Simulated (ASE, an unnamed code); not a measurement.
# Twisted Ti2CO2 MXene bilayer, 38.21° (70 atoms): cost and accuracy of settings, part 2 of 3

Aim: see how far forces, energy and gap of twisted Ti2CO2 MXene bilayer, 38.21° (70 atoms) move when the settings change, and what each change costs. A setting counts as converged where the r.m.s. difference of forces stays under 1 % of the r.m.s. force.

unnamed code; Kohn-Sham DFT, PBE+D3(BJ), PAW (set soft_2), plane waves.

The cell: 14 C, 28 Ti and 28 O. The main run has no spin polarisation.

So far. Step 3 (Functional RPBE+D3(BJ)): Forces differ from the reference by 502 meV/Å r.m.s., 252 % of their size; the gap by +0.025 eV. Step 4 (Cutoff 250 eV): Forces differ from the reference by 307 meV/Å r.m.s., 154 % of their size, far over a tolerance of 1 %; the energy by +1225 meV/atom and the gap by -0.038 eV. The setting is coarser than the default on purpose.

**5. Γ point alone**

Dropping to Γ tests how far the cell itself samples the zone.

input.yaml reads:

```yaml
crystal:
  lattice:
    - [8.0166, 0.0, 0.0]
    - [-4.0083, 6.94258, 0.0]
    - [0.0, 0.0, 27.78]
  atoms:
    [... the 70 atom lines of step 2 ...]
kpoints:
  mp_grid: { grid: [1, 1, 1] }
hamiltonian:
  xc: pbe
  dispersion: d3bj
scf:
  occupations: { method: gaussian, width: 0.025 }
output:
  forces: true
  populations: intrinsic
  dos:
    method: { smearing: { sigma: 0.1 } }
    de: 0.1
    projected:
      site_lists:
        C: [C]
        O: [O]
        Ti: [Ti]
        layer_1: [0, 1, 2, 3, 4, 5, 6, 7, 8, 9, 10, 11, 12, 13, 14, 15, 16, 17, 18, 19, 20, 21, 22, 23, 24, 25, 26, 27, 28, 29, 30, 31, 32, 33, 34]
        layer_2: [35, 36, 37, 38, 39, 40, 41, 42, 43, 44, 45, 46, 47, 48, 49, 50, 51, 52, 53, 54, 55, 56, 57, 58, 59, 60, 61, 62, 63, 64, 65, 66, 67, 68, 69]
  eigenvalues: true
```

Launch:

```sh
> dft run input.yaml --threads 4 --pin off --max-ram 8192MiB --backend cpu --events-out ev --progress --plain --runs-dir out
```

Numbers of over 12 decimals in the logs are rounded to 6 here.

Log:

```text
[...]
Crystal: 70 atoms, lattice volume = 1546.121 Å³
Basis set: ecut = 420 eV, 30387 PW (Γ), exchange–correlation on 108×108×384 points (8 copies of the dense FFT grid, shifted against one another)
Bands: 350, of which v1, the nominal top of the filled ones, is band 280 counted from 1 (279 counted from 0)
Symmetry: 1 space group operations
[...]
k-points: 1
[...]
SCF iter   1: F=—  HF=-89482.271685 eV  |F-HF|=—  |Δ(HF+E_count)|=         —  Δρ=8.20e-3  dr2=1.50e0  ethr=1.77e-3  ⟨swp⟩=7.0  Hψ=1429  notcnv=0  defer=24
[...]
SCF iter  13: F=-89481.986141 eV  HF=-89481.986141 eV  |F-HF|=5.75e-9  |Δ(HF+E_count)|=   4.53e-8  Δρ=1.32e-6  dr2=2.78e-8  ethr=1.79e-11  ⟨swp⟩=13.0  Hψ=1610  notcnv=0
SCF 1 converged in 13 iterations: F = -89481.986141 eV  dr2 = 2.78e-8
[...]
SCF converged after 13 iterations
Free energy (F): -89481.986141 eV
[...]
Internal energy: -89481.986141 eV  (E = F + TS)
E sigma→0 (E₀):  -89481.986141 eV
Fermi energy:    2.993340 eV
[...]
--- Forces (eV/Å), atoms counted from 1 ---
  atom   1  C      0.03971451     0.08405888    -0.30993597
  atom   2  Ti     0.00772704    -0.02764881    -0.32643132
  atom   3  Ti     0.20190424     0.00761124     0.60088277
  atom   4  O      0.21755701     0.08933393     0.26436460
  atom   5  O     -0.07848240     0.07826953    -0.34909493
  atom   6  C      0.01979292     0.06990081    -0.09374695
  atom   7  Ti    -0.08427629     0.37391854    -0.14368874
  atom   8  Ti    -0.00527849    -0.05981406     0.62648382
  atom   9  O      0.11270296    -0.09512680     0.24783158
  atom  10  O      0.01566499    -0.27494971    -0.36375941
  atom  11  C      0.01984683    -0.11640924     0.02270302
  atom  12  Ti    -0.11509607    -0.40745168    -0.39030479
  atom  13  Ti    -0.25595772     0.14477860     0.50640499
  atom  14  O     -0.07397737     0.13013798     0.05141775
[...]
atom  69  O      0.04846134     0.07114753     0.11351394
  atom  70  O      0.13531802    -0.02166824    -0.16698344
  max |Σ_I F_I| component: 2.20e-5 eV/Å
--- Band table (eV) ---
[...]
--- intrinsic populations: 70 sites ---
  site symbol       q [e]
     0      C      4.9531
     1     Ti     10.8825
     2     Ti     10.8722
[...]
69      O      6.6371
  spilling = 0.000000 (of n_electrons = 560.000000)
```

Run time: 25 s. Hardware: 4 threads of Arm Neoverse V1, shared host; peak memory 1.8 GiB.

Forces differ from the reference by 138 meV/Å r.m.s., 69 % of their size, far over a tolerance of 1 %; the energy by +17 meV/atom and the gap by +0.25 eV. The setting is coarser than the default on purpose.

**6. Functional LDA (no dispersion)**

LDA has no gradient correction and tends to overbind. Besides, the dispersion term is dropped.

This step: Kohn-Sham DFT, LDA, PAW (set soft_2), plane waves (unnamed code).

input.yaml: that of step 5 with these lines changed.

```diff
@@ -8,6 +8,5 @@
 kpoints:
-  mp_grid: { grid: [1, 1, 1] }
+  mp_grid: { grid: [2, 2, 1] }
 hamiltonian:
-  xc: pbe
-  dispersion: d3bj
+  xc: lda
 scf:
@@ -16,5 +15,5 @@
   forces: true
-  populations: intrinsic
+  populations: true
   dos:
-    method: { smearing: { sigma: 0.1 } }
+    method: { smearing: { sigma: 0.15 } }
     de: 0.1
```

Log:

```text
[...]
Crystal: 70 atoms, lattice volume = 1546.121 Å³
Basis set: ecut = 420 eV, 30387 PW (Γ)
Bands: 350, of which v1, the nominal top of the filled ones, is band 280 counted from 1 (279 counted from 0)
Symmetry: 1 space group operations
[...]
k-points: 4
[...]
SCF iter   1: F=—  HF=-87633.553903 eV  |F-HF|=—  |Δ(HF+E_count)|=         —  Δρ=1.00e-2  dr2=1.50e0  ethr=1.77e-3  ⟨swp⟩=6.2  Hψ=5702  notcnv=0  defer=107
[...]
SCF iter  13: F=—  HF=-87633.191792 eV  |F-HF|=—  |Δ(HF+E_count)|=   7.95e-8  Δρ=2.21e-6  dr2=1.43e-7  ethr=1.79e-11  ⟨swp⟩=14.0  Hψ=6780  notcnv=0
SCF iter  14: F=-87633.191792 eV  HF=-87633.191792 eV  |F-HF|=1.40e-8  |Δ(HF+E_count)|=   4.74e-9  Δρ=1.08e-6  dr2=3.72e-8  ethr=1.79e-11  ⟨swp⟩=4.0  Hψ=3885  notcnv=0
SCF 1 converged in 14 iterations: F = -87633.191792 eV  dr2 = 3.72e-8
[...]
SCF converged after 14 iterations
Free energy (F): -87633.191792 eV
[...]
Internal energy: -87633.191792 eV  (E = F + TS)
E sigma→0 (E₀):  -87633.191792 eV
Fermi energy:    2.524340 eV
[...]
Σ components = -87633.191792   (vs F -87633.191792, Δ=0.00e0)
--- Forces (eV/Å), atoms counted from 1 ---
  atom   1  C     -0.01835571     0.11442019    -0.31474664
  atom   2  Ti     0.06843237    -0.07561594     0.09157033
  atom   3  Ti     0.26826419     0.11272875     0.10648713
  atom   4  O      0.19120638     0.13709721    -0.59738933
[...]
atom  70  O      0.08727032     0.01637310     0.71169206
  max |Σ_I F_I| component: 6.94e-4 eV/Å
--- Band table (eV) ---
[...]
--- Löwdin populations: 70 sites ---
  site symbol       q [e]
     0      C      4.8755
     1     Ti     10.9125
     2     Ti     10.9027
[...]
69      O      6.5749
  spilling = 0.003576 (of n_electrons = 560.000000)
```

Run time: 2 min. Hardware: 4 threads; peak memory 5.4 GiB; 8 min of CPU time.

Keys that differ from the reference: hamiltonian.dispersion removed and hamiltonian.xc = "lda".

Forces differ from the reference by 249 meV/Å r.m.s., 125 % of their size; the gap by -0.065 eV.

**7. Isolated slab (cell lengthened by the program)**

Periodic images along the normal couple through the vacuum; this run cuts them off.

This step: Kohn-Sham DFT, PBE+D3(BJ), PAW (set soft_2), plane waves (unnamed code).

input.yaml: that of step 6 with these lines changed.

```diff
@@ -7,2 +7,3 @@
     [... the 70 atom lines of step 2 ...]
+  periodic: [true, true, false]
 kpoints:
@@ -10,3 +11,4 @@
 hamiltonian:
-  xc: lda
+  xc: pbe
+  dispersion: d3bj
 scf:
@@ -15,5 +17,5 @@
   forces: true
-  populations: true
+  populations: intrinsic
   dos:
-    method: { smearing: { sigma: 0.15 } }
+    method: { smearing: { sigma: 0.1 } }
     de: 0.1
@@ -27 +29,4 @@
   eigenvalues: true
+  write_density: true
+  write_potential: true
+  volumetric_format: npy
```

Log:

```text
Warning: crystal.periodic: the lattice vector that does not repeat stood 0.000° off the slab's normal, 27.780 Å along it as the deck builds it. The run solves the slab on a vector along the normal, 47.371 Å long, with every atom where it was (on the deck's vector they left 15.99 Å outside them, and the widest stretch free of ions among them is 2.88 Å). [...]
crystal.periodic: the lattice vector that does not repeat stood 0.000° off the slab's normal, 27.780 Å along it as the deck builds it. The run solves the slab on a vector along the normal, 47.371 Å long, with every atom where it was (on the deck's vector they left 15.99 Å outside them, [...]
[...]
Crystal: 70 atoms, lattice volume = 2636.462 Å³
Basis set: ecut = 420 eV, 51777 PW (Γ), exchange–correlation on 108×108×640 points (8 copies of the dense FFT grid, shifted against one another)
Bands: 350, of which v1, the nominal top of the filled ones, is band 280 counted from 1 (279 counted from 0)
Symmetry: 1 space group operations
[...]
k-points: 4
[...]
SCF iter   1: F=—  HF=-89483.278216 eV  |F-HF|=—  |Δ(HF+E_count)|=         —  Δρ=4.11e-3  dr2=6.68e-1  ethr=1.77e-3  ⟨swp⟩=10.0  Hψ=7806  notcnv=0  defer=114
[...]
SCF iter  13: F=—  HF=-89483.166094 eV  |F-HF|=—  |Δ(HF+E_count)|=   1.57e-7  Δρ=2.33e-6  dr2=4.23e-7  ethr=9.75e-11  ⟨swp⟩=3.2  Hψ=2333  notcnv=0  defer=244
SCF iter  14: F=-89483.166094 eV  HF=-89483.166094 eV  |F-HF|=9.01e-9  |Δ(HF+E_count)|=   2.01e-8  Δρ=8.89e-7  dr2=1.86e-8  ethr=1.79e-11  ⟨swp⟩=25.0  Hψ=15794  notcnv=0
SCF 1 converged in 14 iterations: F = -89483.166094 eV  dr2 = 1.86e-8
[...]
SCF converged after 14 iterations
Free energy (F): -89483.166094 eV
[...]
Internal energy: -89483.166094 eV  (E = F + TS)
E sigma→0 (E₀):  -89483.166094 eV
Fermi energy:    -5.596565 eV
[...]
Σ components = -89483.166094   (vs F -89483.166094, Δ=0.00e0)
--- Forces (eV/Å), atoms counted from 1 ---
  atom   1  C     -0.01781432     0.12348533    -0.32591948
  atom   2  Ti     0.07400945    -0.07890924    -0.05421498
  atom   3  Ti     0.27946449     0.12261752     0.34387207
  atom   4  O      0.21009199     0.13690560     0.02711726
[...]
atom  70  O      0.09117400     0.01812166     0.06131447
  max |Σ_I F_I| component: 4.94e-5 eV/Å
--- Band table (eV) ---
[...]
--- intrinsic populations: 70 sites ---
  site symbol       q [e]
     0      C      4.9502
     1     Ti     10.8885
     2     Ti     10.8788
[...]
69      O      6.6329
  spilling = 0.000000 (of n_electrons = 560.000000)
```

Run time: 4.2 min. Hardware: 4 threads; peak memory 6 GiB; 16 min of CPU time.

The program notes that it set the height of the cell itself.

Forces differ from the reference by 0.25 meV/Å r.m.s., 0.12 % of their size; the energy by +0.32 meV/atom.

Read from the output:

```yaml
free_energy: -89483.1661 eV
free_energy_per_atom: -1278.3309 eV/atom
scf_cycles: 14
r_m_s_force_component: 0.1991 eV/Å
longest_force: 0.6901 eV/Å
fermi_energy: -5.597 eV
spacing_of_highest_filled_and_lowest_empty_level: 0.2683 eV
potential_4p5_a_over_the_upper_face: 5.586 eV
potential_4p5_a_under_the_lower_face: 5.606 eV
```

Length of the force by element:

```tsv
element	coordination	atoms	mean length of the force (eV/Å)	spread	least	most
C	all	14	0.328	0.143	0.101	0.609
O	all	28	0.235	0.102	0.0532	0.420
Ti	all	28	0.375	0.166	0.106	0.690
```

Intrinsic-atomic-orbital charges by element:

```tsv
element	coordination	atoms	mean charge (e)	spread	least	most
C	all	14	-0.948	0.0028	-0.952	-0.943
O	all	28	-0.640	0.0047	-0.651	-0.632
Ti	all	28	1.11	0.005	1.10	1.12
```

By region:

```tsv
region	atoms	mean length of the force (eV/Å)	net charge (e)
layer 1	35	0.278	0
layer 2	35	0.341	0
```

Density of states as counts of states in windows of 1 eV (from the Fermi level), total and the larger projections:

```tsv
from (eV)	to (eV)	total	layer 2	layer 1	Ti d	O p	C p	C s
-14	-12	0.0	0.0	0.0	0.0	0.0	0.0	0.0
-12	-11	4.9	2.6	2.3	0.3	0.1	0.1	2.8
-11	-10	15.3	7.6	7.7	2.6	0.3	0.3	9.3
-10	-9	7.7	3.7	4.0	1.8	0.1	0.0	5.4
-9	-7	0.0	0.0	0.0	0.0	0.0	0.0	0.0
-7	-6	7.4	4.0	3.5	1.8	3.7	1.1	0.0
-6	-5	66.5	33.2	33.0	16.4	40.5	5.5	0.4
-5	-4	92.5	45.7	46.2	19.1	62.5	6.8	0.9
-4	-3	22.6	11.2	11.2	6.9	8.9	6.0	0.1
-3	-2	36.8	18.4	18.0	10.3	9.8	15.1	0.2
-2	-1	24.1	11.6	12.2	6.5	6.4	10.5	0.0
-1	0	2.2	1.1	1.1	0.4	0.7	1.1	0.0
0	1	28.9	14.3	14.3	23.3	4.1	0.9	0.2
1	2	67.0	33.8	32.8	59.4	4.1	2.3	0.1
```

Between -26 and -14 eV lie 56 more states.

The stored curve holds about 336 of the 560 electrons; the rest, give or take the few that broadening carries across the Fermi level, lie in deeper levels below its range.

The levels nearest the highest filled one (over half full), pooled over k-points and spins:

```tsv
level less the highest filled one (eV)	occupation
-0.978	2
-0.977	2
-0.0441	2
-0.026	2
-0.0216	2
0	2
0.268	0
0.276	0
0.282	0
0.286	0
0.323	0
0.324	0
```

Planar average of the electrostatic potential energy along the normal, with the Fermi level as zero, after a running mean with a triangular window 4 Å wide at its base:

```tsv
height (Å)	potential energy (eV)
0.0	5.61
1.3	5.61
2.7	5.61
4.0	5.61
5.3	5.55
6.8	2.30
8.1	-6.26
9.5	-9.31
10.8	-9.22
12.1	-7.05
13.5	0.67
14.8	-1.88
16.1	-8.85
17.5	-9.09
18.9	-8.97
20.3	-2.05
21.6	4.65
22.9	5.58
24.3	5.59
25.6	5.59
26.9	5.59
28.3	5.59
29.8	5.59
31.1	5.59
32.4	5.59
33.8	5.59
35.1	5.59
36.4	5.59
37.7	5.60
39.1	5.61
40.4	5.61
41.9	5.61
43.2	5.61
44.6	5.61
45.9	5.61
47.2	5.61
```

**8. All settings compared**

Differences are against the plane-wave reference (Kohn-Sham DFT, PBE+D3(BJ), PAW (set soft_2), plane waves), whose r.m.s. force component is 0.199 eV/Å. Energies are set beside the reference only for runs with its functional, potentials and electron count. Times are for 4 threads of Arm Neoverse V1, shared host. The reference's time includes Bader charges, ELF and grids, which some other runs skip.

```tsv
run	Δ force, r.m.s. (meV/Å)	share of r.m.s. force (%)	Δ energy (meV/atom)	Δ gap (eV)	cycles	time	host memory (GiB)
reference	-	-	-	-	13	6.1 min	5.6
functional RPBE+D3(BJ)	502	252	-	0.0252	13	1.9 min	5.6
cutoff 250 eV	307	154	1225	-0.0381	14	64 s	4.6
Γ point alone	138	69.5	17.2	0.254	13	25 s	1.8
functional LDA (no dispersion)	249	125	-	-0.065	14	2 min	5.4
isolated slab (cell lengthened by the program)	0.246	0.123	0.320	-0.0022	14	4.2 min	6.0
```

**9. What the reference run shows**

The comparisons rest on this run, so its electronic structure is set out here.

Length of the force by element:

```tsv
element	coordination	atoms	mean length of the force (eV/Å)	spread	least	most
C	all	14	0.328	0.143	0.101	0.609
O	all	28	0.235	0.102	0.0532	0.419
Ti	all	28	0.375	0.166	0.105	0.690
```

Löwdin charges by element (they lack the spilled electrons, 0.028 e an atom on average):

```tsv
element	coordination	atoms	mean charge (e)	spread	least	most
C	all	14	-0.907	0.0026	-0.911	-0.903
O	all	28	-0.608	0.0046	-0.618	-0.600
Ti	all	28	1.13	0.005	1.12	1.14
```

By region:

```tsv
region	atoms	mean length of the force (eV/Å)
layer 1	35	0.278
layer 2	35	0.341
```

Bader charges by element:

```tsv
element	coordination	atoms	mean Bader charge (e)	spread	least	most
C	all	14	-1.72	0.0051	-1.72	-1.70
O	all	28	-1.13	0.0029	-1.13	-1.12
Ti	all	28	1.99	0.0045	1.98	2.00
```

States in the cell by windows of 0.5 eV, zero at the Fermi level; the larger projections on atomic orbitals stand beside the total:

```tsv
from (eV)	to (eV)	total	layer 2	layer 1	Ti d	O p	C p
-10	-9.5	7.7	3.7	4.0	1.8	0.1	0.0
-9.5	-7	0.0	0.0	0.0	0.0	0.0	0.0
-7	-6.5	2.4	1.2	1.2	0.6	1.0	0.4
-6.5	-6	5.1	2.7	2.3	1.2	2.7	0.6
-6	-5.5	37.8	18.8	18.8	9.1	22.8	3.0
-5.5	-5	28.7	14.3	14.2	7.3	17.6	2.5
-5	-4.5	57.8	28.7	28.7	14.0	36.3	5.5
-4.5	-4	34.7	16.9	17.5	5.1	26.2	1.3
-4	-3.5	5.2	2.7	2.6	1.5	2.4	1.0
-3.5	-3	17.3	8.6	8.6	5.3	6.4	5.0
-3	-2.5	13.2	6.7	6.3	3.3	4.3	5.1
-2.5	-2	23.6	11.7	11.7	7.0	5.6	10.0
-2	-1.5	15.0	7.3	7.6	4.7	3.1	6.8
-1.5	-1	9.0	4.4	4.6	1.7	3.2	3.7
-1	-0.5	0.0	0.0	0.0	0.0	0.0	0.0
-0.5	0	2.1	1.1	1.0	0.4	0.6	1.1
0	0.5	13.5	7.1	6.3	10.6	2.3	0.3
0.5	1	15.5	7.2	8.1	12.6	1.9	0.6
1	1.5	32.5	17.1	15.2	29.1	1.9	0.8
1.5	2	34.6	16.7	17.7	30.4	2.1	1.4
```

Between -26 and -10 eV lie 76 more states.

The stored curve holds about 336 of the 560 electrons; the rest, give or take the few that broadening carries across the Fermi level, lie in deeper levels below its range.

The levels nearest the highest filled one (over half full), pooled over k-points and spins:

```tsv
level less the highest filled one (eV)	occupation
-0.977	2
-0.976	2
-0.0419	2
-0.0239	2
-0.0216	2
0	2
0.271	0
0.279	0
0.282	0
0.289	0
0.324	0
0.324	0
```

Planar average of the electrostatic potential energy along the normal, with the Fermi level as zero, after a running mean with a triangular window 4 Å wide at its base:

```tsv
height (Å)	potential energy (eV)
0.0	5.60
0.7	5.60
1.6	5.60
2.3	5.60
3.2	5.60
3.9	5.60
4.8	5.59
5.5	5.47
6.4	3.95
7.1	0.59
8.0	-5.03
8.7	-8.35
9.4	-9.26
10.3	-9.17
11.0	-9.25
11.9	-7.98
12.6	-4.35
13.5	0.31
14.2	0.70
15.0	-3.47
15.8	-7.45
16.6	-9.24
17.4	-9.19
18.2	-9.26
19.0	-8.73
19.7	-5.90
20.5	-0.33
21.3	3.41
22.1	5.36
22.9	5.57
23.7	5.59
24.5	5.59
25.3	5.59
26.0	5.59
26.9	5.60
27.6	5.60
```

ELF in the cb plane at fractional x = 0.021, with atoms of C and Ti and O within 0.2 Å of it. It is the smooth field of the valence electrons, not physical close to the nuclei.

Values, 12 rows by 16 columns, each cell a mean:
```
0.00 0.00 0.00 0.00 0.00 0.00 0.07 0.28 0.28 0.70 0.63 0.13 0.04 0.01 0.04 0.40
0.00 0.00 0.00 0.00 0.00 0.02 0.39 0.77 0.45 0.38 0.38 0.43 0.05 0.03 0.43 0.38
0.00 0.00 0.00 0.00 0.00 0.04 0.49 0.72 0.55 0.15 0.35 0.45 0.07 0.10 0.77 0.69
0.00 0.00 0.00 0.00 0.00 0.01 0.26 0.62 0.27 0.29 0.26 0.32 0.37 0.09 0.72 0.62
0.00 0.00 0.00 0.00 0.00 0.00 0.03 0.10 0.53 0.32 0.28 0.53 0.78 0.16 0.25 0.17
0.00 0.00 0.00 0.00 0.00 0.00 0.12 0.29 0.43 0.20 0.15 0.39 0.74 0.15 0.14 0.14
0.00 0.00 0.00 0.00 0.00 0.01 0.26 0.69 0.25 0.44 0.31 0.20 0.21 0.05 0.60 0.52
0.00 0.00 0.00 0.00 0.00 0.01 0.14 0.47 0.20 0.61 0.48 0.14 0.22 0.06 0.67 0.47
0.00 0.00 0.00 0.00 0.00 0.00 0.02 0.08 0.44 0.38 0.38 0.48 0.75 0.14 0.26 0.17
0.00 0.00 0.00 0.00 0.00 0.00 0.04 0.14 0.55 0.25 0.17 0.51 0.80 0.20 0.03 0.11
0.00 0.00 0.00 0.00 0.00 0.00 0.04 0.14 0.16 0.55 0.54 0.24 0.46 0.06 0.07 0.10
0.00 0.00 0.00 0.00 0.00 0.00 0.01 0.05 0.31 0.61 0.66 0.23 0.04 0.01 0.04 0.37
```
Columns run along c (16.0 Å, from fractional 0.02 to 0.59 of the cell), rows up along b (8.0 Å). Atoms in or near the plane, at fractional coordinates: C at (0.37, 0.00), Ti at (0.41, 0.81), O at (0.29, 0.81), Ti at (0.58, 0.96).

(Continued in part 3 of 3.)

[Logs are printed without paths, hosts, clocks, repeated set-up lines and the standing remarks that a program may print on its own settings, such as how far it seeks lower states.]

[Hosts, paths, dates, database ids (printed as entryN), source tags and the programs' standing remarks are cut or masked in the printed files.]
